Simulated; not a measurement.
# 4-layer 1T-ZnBr2 (AA) in a perpendicular field

What dipole does a perpendicular field induce in the 4-layer 1T-ZnBr2 (AA), and does the gap follow? A positive field points along +c.

Calculated with an electronic-structure code; plane-wave DFT, PBE-D3(BJ), built-in PAW (set soft_1); PAW set soft_1.

## (1) Set-up

The cell holds 12 atoms: 8 Br and 4 Zn. Its edges and angles: a = 3.315 Å, b = 3.315 Å, c = 72.807 Å, α = 90.0°, β = 90.0°, γ = 120.0°. Regions: layer 1: 1T-ZnBr2, 3 atoms (2 Br and 1 Zn); layer 2: 1T-ZnBr2, 3 atoms (2 Br and 1 Zn); layer 3: 1T-ZnBr2, 3 atoms (2 Br and 1 Zn); layer 4: 1T-ZnBr2, 3 atoms (2 Br and 1 Zn). Vacuum lies along c.

Structure file:

```cif
data_structure
_symmetry_space_group_name_H-M 'P 1'
_symmetry_Int_Tables_number 1
_cell_length_a 3.3146
_cell_length_b 3.3146
_cell_length_c 72.8065
_cell_angle_alpha 90.000
_cell_angle_beta 90.000
_cell_angle_gamma 120.000
_cell_volume 692.73
loop_
_atom_site_label
_atom_site_type_symbol
_atom_site_fract_x
_atom_site_fract_y
_atom_site_fract_z
_atom_site_occupancy
Br1 Br 0.66667 0.33333 0.35642 1
Zn2 Zn 0.00000 0.00000 0.37584 1
Br3 Br 0.33333 0.66667 0.39525 1
Br4 Br 0.66667 0.33333 0.43920 1
Zn5 Zn 0.00000 0.00000 0.45861 1
Br6 Br 0.33333 0.66667 0.47802 1
Br7 Br 0.66667 0.33333 0.52198 1
Zn8 Zn 0.00000 0.00000 0.54139 1
Br9 Br 0.33333 0.66667 0.56080 1
Br10 Br 0.66667 0.33333 0.60475 1
Zn11 Zn 0.00000 0.00000 0.62416 1
Br12 Br 0.33333 0.66667 0.64358 1
```

## (2) Relaxing the slab

The starting cell is a guess, so the in-plane lattice and the atoms are relaxed first, with the slab cut off from its images along the normal.

Contents of input.yaml:

```yaml
crystal:
  lattice:
    - [3.314594, 0.0, 0.0]
    - [-1.657297, 2.8705226072, 0.0]
    - [0.0, 0.0, 72.8065310812]
  atoms:
    - { symbol: Br, position: [0.6666666667, 0.3333333333, 0.3564240682] }
    - { symbol: Zn, position: [0.0, 0.0, 0.3758360133] }
    - { symbol: Br, position: [0.3333333333, 0.6666666667, 0.3952479584] }
    - { symbol: Br, position: [0.6666666667, 0.3333333333, 0.4392000593] }
    - { symbol: Zn, position: [0.0, 0.0, 0.4586120045] }
    - { symbol: Br, position: [0.3333333333, 0.6666666667, 0.4780239495] }
    - { symbol: Br, position: [0.6666666667, 0.3333333333, 0.5219760505] }
    - { symbol: Zn, position: [0.0, 0.0, 0.5413879955] }
    - { symbol: Br, position: [0.3333333333, 0.6666666667, 0.5607999407] }
    - { symbol: Br, position: [0.6666666667, 0.3333333333, 0.6047520416] }
    - { symbol: Zn, position: [0.0, 0.0, 0.6241639867] }
    - { symbol: Br, position: [0.3333333333, 0.6666666667, 0.6435759318] }
  periodic: [true, true, false]
kpoints:
  mp_grid: { grid: [12, 12, 1] }
hamiltonian:
  xc: pbe
  dispersion: d3bj
  pseudopotentials: { kind: paw, paw: { folder: soft_1 } }
scf:
  occupations: { method: fermi_dirac, width: 0.05 }
  convergence: { dr2_threshold: 1.0e-09 }
relax:
  f_tol: 0.004
  max_steps: 90
  cell: {}
output:
  write_potential: true
  write_density: true
  volumetric_format: npy
```

Command:

```bash
dft run input.yaml --threads 4 --pin off --max-ram 12288MiB --backend cpu --events-out ev --progress --plain --runs-dir out
```

Numbers of over 12 decimals in the logs are rounded to 6 here.

What it wrote:

```text
Warning: relax.cell: scf.convergence.dr2_threshold = 1e-9 eV is looser than the 1.25626343698e-10 eV advised for a relaxation that steers and ends on the stress (1e-10 eV for each atom of the cell: 12, times the square of relax.cell.stress_2d_tol = 0.05 N/m over 30.9 Å (the atoms' height at the walk's start and 5 Å past either face), 1.618e-2 GPa, over a crystal's default 0.05). What an SCF threshold leaves in a stress goes as its square root, and in the free energy as the threshold itself, and one threshold admits the most on a small cell: [figures from the program's tests cut] Set scf.convergence.dr2_threshold to 1.25626343698e-10 eV or tighter. [rest of the remark cut]
Engine: dft, x86_64-unknown-linux-gnu
Pseudopotentials: kind: paw
Pseudopotential: Br, paw, valence charge 7, recommended cutoff 420 eV (normal), soft_1/Br.paw
Pseudopotential: Zn, paw, valence charge 12, recommended cutoff 420 eV (normal), soft_1/Zn.paw
Functional definition: PBE
  parameter kappa = 0.804
  parameter beta = 0.066725
  exchange = pbe_x(kappa = kappa, mu = beta*pi^2/3)
  correlation = pbe_c(beta = beta)
Crystal: 12 atoms, lattice volume = 692.726 Å³
Basis set: ecut = 420 eV, 13743 PW (Γ), exchange–correlation on 48×48×1000 points (8 copies of the dense FFT grid, shifted against one another)
Bands: 64, of which v1, the nominal top of the filled ones, is band 52 counted from 1 (51 counted from 0)
Symmetry: 12 space group operations
Space group: P-3m1 (ITA 164), of the structure as read, at distance tolerance 8.8e-5 Å
k-points: 19 of 144
Non-local potential: Br, projectors of the file, l = 0: 2, l = 1: 2, l = 2: 2
Non-local potential: Zn, projectors of the file, l = 0: 2, l = 1: 2, l = 2: 3, l = 3: 1
PAW form: soft (Blöchl's): semilocal exchange-correlation on the pseudo side does not see the compensation charge
PAW one-centre angular grid: Br, 110 points (default); XC on 64 Gauss nodes
PAW one-centre angular grid: Zn, 590 points (default); XC on 64 Gauss nodes
Initial density: superposition of atomic densities (neutral atoms: chi_scale 0, normalization atom)
Initial wavefunctions: pseudopotential atomic-orbital guess
Functional: x = pbe(κ = 0.804, μ = 0.219515), c = pbe(β = 0.066725)
SCF iter   1: F=—  HF=-35550.199638 eV  |F-HF|=—  |Δ(HF+E_count)|=         —  Δρ=1.84e-2  dr2=3.53e0  ethr=3.10e-3  ⟨swp⟩=19.1  Hψ=10330  notcnv=0  defer=13
preconditioner: auto → Resta (q_TF=auto, 1.989 Å⁻¹)  ε∞=2.4  [insulator: Δε(μ)=3.573 eV  Ē_g=12.093 eV  σ=0.050 eV  W_gap=1.00  n_scr=46 (ndim 8)  ℏωp=14.4 eV  f_vac=0.662  D(μ)=0.00/eV (n_scr^D=0)  ε∞_Penn≈2.4  vacuum switching on, ρ_ref=1.1e-2 e/Å³]
SCF iter   2: F=—  HF=-35549.211189 eV  |F-HF|=—  |Δ(HF+E_count)|=   9.88e-1  Δρ=1.22e-2  dr2=4.59e-1  ethr=3.10e-3  ⟨swp⟩=2.7  Hψ=2344  notcnv=0  defer=139
SCF iter   3: F=—  HF=-35549.114937 eV  |F-HF|=—  |Δ(HF+E_count)|=   9.63e-2  Δρ=4.08e-3  dr2=1.09e-1  ethr=4.41e-4  ⟨swp⟩=3.0  Hψ=3244  notcnv=0  defer=140
SCF iter   4: F=—  HF=-35549.097597 eV  |F-HF|=—  |Δ(HF+E_count)|=   1.73e-2  Δρ=2.38e-3  dr2=1.54e-2  ethr=1.04e-4  ⟨swp⟩=2.8  Hψ=2441  notcnv=0  defer=140
SCF iter   5: F=—  HF=-35549.100552 eV  |F-HF|=—  |Δ(HF+E_count)|=   2.96e-3  Δρ=4.42e-4  dr2=1.31e-3  ethr=1.48e-5  ⟨swp⟩=3.2  Hψ=3082  notcnv=0  defer=142
SCF iter   6: F=—  HF=-35549.100501 eV  |F-HF|=—  |Δ(HF+E_count)|=   5.11e-5  Δρ=7.74e-5  dr2=7.10e-5  ethr=1.26e-6  ⟨swp⟩=2.9  Hψ=2202  notcnv=0  defer=142
SCF iter   7: F=—  HF=-35549.100495 eV  |F-HF|=—  |Δ(HF+E_count)|=   6.00e-6  Δρ=3.05e-5  dr2=2.43e-5  ethr=6.83e-8  ⟨swp⟩=3.3  Hψ=2830  notcnv=0  defer=142
SCF iter   8: F=—  HF=-35549.100504 eV  |F-HF|=—  |Δ(HF+E_count)|=   9.09e-6  Δρ=1.68e-5  dr2=1.34e-6  ethr=2.34e-8  ⟨swp⟩=2.9  Hψ=2074  notcnv=0  defer=142
SCF iter   9: F=—  HF=-35549.100215 eV  |F-HF|=—  |Δ(HF+E_count)|=   2.89e-4  Δρ=5.20e-6  dr2=1.39e-7  ethr=1.29e-9  ⟨swp⟩=3.0  Hψ=2871  notcnv=0  defer=142
SCF iter  10: F=—  HF=-35549.100215 eV  |F-HF|=—  |Δ(HF+E_count)|=   3.67e-9  Δρ=3.63e-6  dr2=6.35e-8  ethr=1.33e-10  ⟨swp⟩=2.9  Hψ=2406  notcnv=0  defer=142
SCF iter  11: F=—  HF=-35549.100215 eV  |F-HF|=—  |Δ(HF+E_count)|=   1.89e-8  Δρ=5.00e-7  dr2=1.42e-9  ethr=6.11e-11  ⟨swp⟩=2.7  Hψ=2346  notcnv=0  defer=142
SCF iter  12: F=-35549.100215 eV  HF=-35549.100215 eV  |F-HF|=1.61e-9  |Δ(HF+E_count)|=   2.19e-9  Δρ=2.64e-7  dr2=5.37e-10  ethr=1.00e-12  ⟨swp⟩=11.3  Hψ=10645  notcnv=0
SCF 1 converged in 12 iterations: F = -35549.100215 eV  dr2 = 5.37e-10
  greatest PAW one-centre occupation: 0.990 electrons in one spin orbital (limit 2), on the Zn atom at site 10 (counted from 0), in its partial waves of l = 2
relax step   1: F+E_penalty+E_count = -35549.10021503 eV  Δ(F+E_penalty+E_count) = +0.000e0 eV  max|allowed force component| = 2.747e0 eV/Å  Δτ_max = 0.0000 Å  P = +72.753 N/m  Ω = 692.726 Å³  fix = [c, alpha, beta]  reactions: c +0.000 N/m  (12 SCF iters, accepted)
Crystal: 12 atoms, lattice volume = 761.760 Å³
Basis set: ecut = 420 eV, 14841 PW (Γ), exchange–correlation on 48×48×1000 points (8 copies of the dense FFT grid, shifted against one another)
Initial density: handed on by an earlier stage of this run
Initial wavefunctions: those handed on with the density
iter 1 solved again at ethr=1.03e-4 eV; its pass at ethr=3.10e-3 eV (dr2=1.07e-1 eV) is discarded
SCF iter   1: F=—  HF=-35553.121499 eV  |F-HF|=—  |Δ(HF+E_count)|=         —  Δρ=2.63e-3  dr2=1.04e-1  ethr=1.03e-4  ⟨swp⟩=5.7  Hψ=9236  notcnv=0  defer=2
preconditioner: auto → Resta (q_TF=auto, 1.958 Å⁻¹)  ε∞=2.4  [insulator: Δε(μ)=3.201 eV  Ē_g=11.670 eV  σ=0.050 eV  W_gap=1.00  n_scr=44 (ndim 8)  ℏωp=13.7 eV  f_vac=0.661  D(μ)=0.00/eV (n_scr^D=0)  ε∞_Penn≈2.4  vacuum switching on, ρ_ref=9.9e-3 e/Å³]
SCF iter   2: F=—  HF=-35553.101151 eV  |F-HF|=—  |Δ(HF+E_count)|=   2.03e-2  Δρ=1.23e-3  dr2=1.15e-2  ethr=1.00e-4  ⟨swp⟩=2.9  Hψ=1920  notcnv=0  defer=4
SCF iter   3: F=—  HF=-35553.102962 eV  |F-HF|=—  |Δ(HF+E_count)|=   1.81e-3  Δρ=5.38e-4  dr2=1.83e-3  ethr=1.11e-5  ⟨swp⟩=2.5  Hψ=2536  notcnv=0  defer=4
SCF iter   4: F=—  HF=-35553.103557 eV  |F-HF|=—  |Δ(HF+E_count)|=   5.95e-4  Δρ=3.53e-4  dr2=6.20e-4  ethr=1.76e-6  ⟨swp⟩=2.6  Hψ=2535  notcnv=0  defer=4
SCF iter   5: F=—  HF=-35553.103401 eV  |F-HF|=—  |Δ(HF+E_count)|=   1.56e-4  Δρ=6.05e-5  dr2=2.52e-5  ethr=5.96e-7  ⟨swp⟩=2.6  Hψ=2354  notcnv=0  defer=4
SCF iter   6: F=—  HF=-35553.103431 eV  |F-HF|=—  |Δ(HF+E_count)|=   2.97e-5  Δρ=2.41e-5  dr2=3.72e-6  ethr=2.42e-8  ⟨swp⟩=2.9  Hψ=2767  notcnv=0  defer=4
[...]
relax step  12: F+E_penalty+E_count = -35554.44351358 eV  Δ(F+E_penalty+E_count) = -3.546e-6 eV  max|allowed force component| = 1.846e-4 eV/Å  Δτ_max = 0.0074 Å  P = +0.001 N/m  Ω = 883.809 Å³  energy of the carried Pulay correction = -5.859e-4 eV  fix = [c, alpha, beta]  reactions: c +0.000 N/m  (6 SCF iters, accepted)
Basis set: ecut = 420 eV, 17379 PW (Γ), exchange–correlation on 54×54×1000 points (8 copies of the dense FFT grid, shifted against one another)
iter 1 solved again at ethr=1.13e-6 eV; its pass at ethr=3.10e-3 eV (dr2=1.17e-3 eV) is discarded
SCF iter   1: F=—  HF=-35554.441711 eV  |F-HF|=—  |Δ(HF+E_count)|=         —  Δρ=5.83e-5  dr2=7.81e-7  ethr=1.13e-6  ⟨swp⟩=5.8  Hψ=14038  notcnv=0  defer=2
eigensolver tolerance schedule: the retry pair's looser diagonalisation over-reported the residual by 1502.78 of it (diagonalisation noise at 1.21 of the residual, at the tolerance the schedule requests for it); recorded, not acted on — ethr = c·dr2/N_el stays at c = 1.0e-1
preconditioner: auto → Resta (q_TF=auto, 1.910 Å⁻¹)  ε∞=2.3  [insulator: Δε(μ)=3.270 eV  Ē_g=11.156 eV  σ=0.050 eV  W_gap=1.00  n_scr=44 (ndim 8)  ℏωp=12.7 eV  f_vac=0.654  D(μ)=0.00/eV (n_scr^D=0)  ε∞_Penn≈2.3  vacuum switching on, ρ_ref=9.0e-3 e/Å³]
SCF iter   2: F=—  HF=-35554.443190 eV  |F-HF|=—  |Δ(HF+E_count)|=   1.48e-3  Δρ=3.22e-5  dr2=9.97e-7  ethr=7.51e-10  ⟨swp⟩=4.9  Hψ=4421  notcnv=0
SCF iter   3: F=—  HF=-35554.443883 eV  |F-HF|=—  |Δ(HF+E_count)|=   6.93e-4  Δρ=1.07e-5  dr2=5.57e-8  ethr=7.51e-10  ⟨swp⟩=2.2  Hψ=2101  notcnv=0  defer=1
SCF iter   4: F=—  HF=-35554.444099 eV  |F-HF|=—  |Δ(HF+E_count)|=   2.16e-4  Δρ=8.90e-7  dr2=4.22e-9  ethr=5.36e-11  ⟨swp⟩=3.2  Hψ=2924  notcnv=0  defer=5
iter 5 met the thresholds in force, and the SCF goes on: an eigenvalue changes by 26.15 meV, over its tolerance of 1.11 meV (output.eigenvalues, Limitations)
SCF iter   5: F=-35554.444099 eV  HF=-35554.444098 eV  |F-HF|=1.46e-6  |Δ(HF+E_count)|=   8.09e-7  Δρ=3.52e-7  dr2=3.25e-10  ethr=1.00e-12  ⟨swp⟩=23.8  Hψ=12056  notcnv=0
iter 6 met the thresholds in force, and the SCF goes on: an eigenvalue changes by 6.64 meV, over its tolerance of 1.08 meV (output.eigenvalues, Limitations)
SCF iter   6: F=-35554.444099 eV  HF=-35554.444099 eV  |F-HF|=2.01e-7  |Δ(HF+E_count)|=   1.26e-6  Δρ=8.50e-8  dr2=1.33e-10  ethr=1.00e-12  ⟨swp⟩=9.4  Hψ=8967  notcnv=0
Mixer restart at iter 6: flushing history
SCF iter   7: F=-35554.444099 eV  HF=-35554.444099 eV  |F-HF|=1.83e-9  |Δ(HF+E_count)|=   2.00e-7  Δρ=1.71e-7  dr2=2.28e-9  ethr=1.00e-12  ⟨swp⟩=2.0  Hψ=1852  notcnv=0  κ⁻¹=1.0e0(r=1)
SCF iter   8: F=-35554.444099 eV  HF=-35554.444099 eV  |F-HF|=1.60e-10  |Δ(HF+E_count)|=  2.18e-11  Δρ=2.37e-8  dr2=6.72e-12  ethr=1.00e-12  ⟨swp⟩=9.3  Hψ=8975  notcnv=0
SCF 13 converged in 8 iterations: F = -35554.444099 eV  dr2 = 6.72e-12
relax step  13: F+E_penalty+E_count = -35554.44409946 eV  Δ(F+E_penalty+E_count) = -5.859e-4 eV  max|allowed force component| = 1.830e-4 eV/Å  Δτ_max = 0.0000 Å  P = -0.001 N/m  Ω = 883.809 Å³  fix = [c, alpha, beta]  reactions: c -0.000 N/m  stress off target by 5.46e-4 N/m on what of the cell is left free  SCF on the basis re-selected at this cell (its energy is not comparable with the rows above)  (8 SCF iters)
basis re-selected at this cell: Δ(F+E_penalty+E_count) = -5.859e-4 eV, ΔP = -0.001 N/m vs the last step (what re-selecting the basis moved, of the pressure what is left beyond the Pulay correction that the steps carried, after the strain that the cell walked since its last selection, with what the two solves' SCF thresholds leave and, on support functions, any second-order correction that the steps lacked; it is no measure of the basis error at this ecutwfc). The dense FFT grid was sized anew with the basis: this SCF ran on 27×27×500 points, the steps before it on 25×25×500, so part of this shift can come from that change (see relax.cell in the input reference). [rest of the remark cut]
SCF converged after 8 iterations
an eigenvalue changed by more than its tolerance at an iteration that met the thresholds in force, so the SCF went on 2 times, its first undamped step at iteration 6: the last check found none over its tolerance
Free energy (F): -35554.444099 eV
Harris-Foulkes:  -35554.444099 eV  (|F-HF|=1.60e-10)
Internal energy: -35554.444099 eV  (E = F + TS)
E sigma→0 (E₀):  -35554.444099 eV
Fermi energy:    -5.252090 eV
--- Per-component energies (eV) ---
  E_band       = -1242.449020
  E_kinetic    = 1635.096956
  E_local      = -821998.370187  (includes V_loc(G=0)·N_el)
  E_nonlocal   = 3709.493972
  E_hartree    = 409107.705808
  E_xc         = -1883.421636
  E_vxc        = -1068.067503  (∫ρ·V_xc dr)
  E_paw        = -26109.948486  (= ΣΔE_a)
  E_vpaw       = -1736.011456  (= ΣTr[D̂ρ^β])
  E_aug_tail   = -0.001050  (compensation charges beyond the density's cutoff)
  E_ewald      = 399988.073412
  E_disp       = -3.072887  (pairwise vdW)
  E_smearing   = -0.000000  (= −TS)
  E_closure    = -0.000000  (closes the sum)
  Σ components = -35554.444099   (vs F -35554.444099, Δ=0.00e0)
--- Forces (eV/Å), atoms counted from 1 ---
  atom   1  Br     0.00000000     0.00000000     0.00009585
  atom   2  Zn    -0.00000000    -0.00000000     0.00002492
  atom   3  Br     0.00000000    -0.00000000    -0.00012874
  atom   4  Br    -0.00000000     0.00000000     0.00008369
  atom   5  Zn     0.00000000     0.00000000     0.00018297
  atom   6  Br     0.00000000    -0.00000000    -0.00005059
  atom   7  Br     0.00000000     0.00000000     0.00005059
  atom   8  Zn    -0.00000000    -0.00000000    -0.00018297
  atom   9  Br    -0.00000000    -0.00000000    -0.00008369
  atom  10  Br     0.00000000     0.00000000     0.00012874
  atom  11  Zn     0.00000000     0.00000000    -0.00002492
  atom  12  Br     0.00000000    -0.00000000    -0.00009585
  max |Σ_I F_I| component: 7.39e-17 eV/Å
--- 2D stress c σ (N/m, compression-positive) ---
       -0.000546      -0.000000       0.000000
        0.000000      -0.000546      -0.000000
        0.000000      -0.000000      -0.000000
  P = ½ c Tr σ = -0.0005 N/m
--- Band table (eV; the first three rows and the last of 19) ---
  k-point 0: bands = [... 48 lower, -7.0043, -7.0043, -6.9914, -6.9914, -3.6952, -3.4295, -3.0660, -2.7364, ... 8 higher]
  k-point 1: bands = [... 48 lower, -7.0576, -7.0178, -6.9833, -6.9663, -3.3598, -3.1497, -2.8577, -2.5954, ... 8 higher]
  k-point 2: bands = [... 48 lower, -7.0843, -7.0360, -6.9912, -6.9652, -2.7819, -2.6938, -2.5679, -2.4515, ... 8 higher]
  k-point 18: bands = [... 48 lower, -7.5182, -7.5182, -7.3615, -7.3615, -2.9911, -2.8255, -2.6205, -2.4510, ... 8 higher]
  ° read free of the cell's end (the report's vacuum.weakly_bound_levels)
--- Relaxed structure (11 steps of the walk, 11 accepted, 2 SCFs on fresh bases) ---
  F+E_penalty+E_count = -35554.44409946 eV   max|allowed force component| = 1.830e-4 eV/Å   (the final SCF, on the basis selected at the relaxed cell)
  cell:  # Å, volume = 883.8094 Å³
    - [3.743940, 0.0, 0]
    - [-1.871970, 3.242347, 0]
    - [0, 0, 72.8065310812]
  atoms:
    - { symbol: Br, position: [0.666667, 0.333333, 0.351269] }
    - { symbol: Zn, position: [0, 0, 0.371764] }
    - { symbol: Br, position: [0.333333, 0.666667, 0.392188] }
    - { symbol: Br, position: [0.666667, 0.333333, 0.436868] }
    - { symbol: Zn, position: [0, 0, 0.457285] }
    - { symbol: Br, position: [0.333333, 0.666667, 0.477701] }
    - { symbol: Br, position: [0.666667, 0.333333, 0.522299] }
    - { symbol: Zn, position: [0, 0, 0.542715] }
    - { symbol: Br, position: [0.333333, 0.666667, 0.563132] }
    - { symbol: Br, position: [0.666667, 0.333333, 0.607812] }
    - { symbol: Zn, position: [0, 0, 0.628236] }
    - { symbol: Br, position: [0.333333, 0.666667, 0.648731] }
```

Elapsed: 2.9 min, on 4 threads of Intel Xeon Platinum 8375C at 2.90GHz (Ice Lake), shared host; peak memory 2.3 GiB.

The steps of the relaxation:

```
step  energy less that of the first step (eV)  largest force component (eV/Å)  volume (Å³)
   1                                   0.0000                          2.7474       692.73
   2                                  -4.0029                          0.7531       761.76
   3                                  -5.0456                          0.4874       834.66
   4                                  -5.2769                          0.1329       871.70
   5                                  -5.2991                          0.0193       880.45
   6                                  -5.3017                          0.0065       879.47
   7                                  -5.3030                          0.0074       879.24
   8                                  -5.3032                          0.0016       878.35
  9*                                  -5.3423                          0.0016       878.35
  10                                  -5.3432                          0.0149       883.72
  11                                  -5.3433                          0.0007       883.74
  12                                  -5.3433                          0.0002       883.81
 13*                                  -5.3439                          0.0002       883.81
```

Relaxation steps marked * repeat the geometry before them on a plane-wave basis chosen anew for their cell, so energy and pressure can jump there.

The run keeps the 12 symmetry operations that it works with, so distortions that break them were not tested.

```
cell as run  before  after   change
      a (Å)   3.315  3.744  +13.0 %
      b (Å)   3.315  3.744  +13.0 %
```

The atoms that moved most (Å, along periodic axes as changes of fractional coordinates times the final cell, across vacuum about the mean position):

```
atom     dx     dy      dz  length
Br12  0.000  0.000   0.375   0.375
 Br1  0.000  0.000  -0.375   0.375
 Zn2  0.000  0.000  -0.297   0.297
Zn11  0.000  0.000   0.297   0.297
 Br3  0.000  0.000  -0.223   0.223
Br10  0.000  0.000   0.223   0.223
 Br9  0.000  0.000   0.170   0.170
 Br4  0.000  0.000  -0.170   0.170
```

This step gave:

```
gap on the k-mesh : 3.270 eV
```

The lattice constant a goes from 3.315 to 3.744 Å.

(Part 1 of 3 ends here.)

[Logs are printed without paths, hosts, clocks, repeated set-up lines and the standing remarks that a program may print on its own settings, such as how far it seeks lower states.]

[Hosts, paths, dates, database ids (printed as entryN), source tags and the programs' standing remarks are cut or masked in the printed files.]

[Maps of the electrostatic potential energy from the program leave out the sawtooth potential of an applied field or a dipole correction, so their vacuum need not be flat; planar profiles and work functions include it.]
